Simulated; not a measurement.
```
TlSe4Cl (built on the sites of a database entry of TlClO4): phonons and vibratio
1.0
     0.00000    4.85292    4.85292
     4.85292    0.00000    4.85292
     4.85292    4.85292    0.00000
Tl Cl Se
1 1 4
Direct
  0.50000 0.50000 0.50000
  0.00000 0.00000 0.00000
  0.15109 0.15109 0.15109
  0.54674 0.15109 0.15109
  0.15109 0.15109 0.54674
  0.15109 0.54674 0.15109
# method: DFT PBEsol, scalar-relativistic, plane waves, PAW
# program: unnamed code
# settings of one run: cutoff 420 eV, 6×6×6 k-mesh, 2×2×2 q-mesh, Methfessel-Paxton occupations, smearing width 0.2 eV
# cost: 5 runs, 3.8 min in all on 8 threads of Arm Neoverse V2, shared host (the runs of this entry)
# notes: The structure was built from a prototype and need not be the compound’s stable phase. The program’s warnings: eigensolver not converged, phonon interpolation lacks quadrupole term and vibrations at or below zero. With no gap, or one that is small against the smearing, the frequencies hang on the k mesh and the smearing, most of all near Kohn anomalies. A semilocal functional can close a gap that the real compound would have, so the metallic treatment may be an artefact of the level. Spin-orbit coupling is left out, which can matter for the heavy elements here. A phonon run warned that its eigensolver left some bands unconverged in a pass. [rest of the remark cut]
# space group after relaxation (within 0.01 Å): F-43m
# volume per atom: 38.1 Å³
# electronic character: no gap on this mesh
# highest optical mode at the zone centre (no LO-TO term): 235 cm⁻¹
# lowest optical zone-centre mode: -125 cm⁻¹
# lowest mode on the q mesh (acoustic modes at Γ apart): -168 cm⁻¹
# highest frequency on the path or at a solved wavevector: 235 cm⁻¹
# imaginary modes on the 2×2×2 q mesh: yes
```

[Logs are printed without paths, hosts, clocks, repeated set-up lines and the standing remarks that a program may print on its own settings, such as how far it seeks lower states.]

[Hosts, paths, dates, database ids (printed as entryN), source tags and the programs' standing remarks are cut or masked in the printed files.]
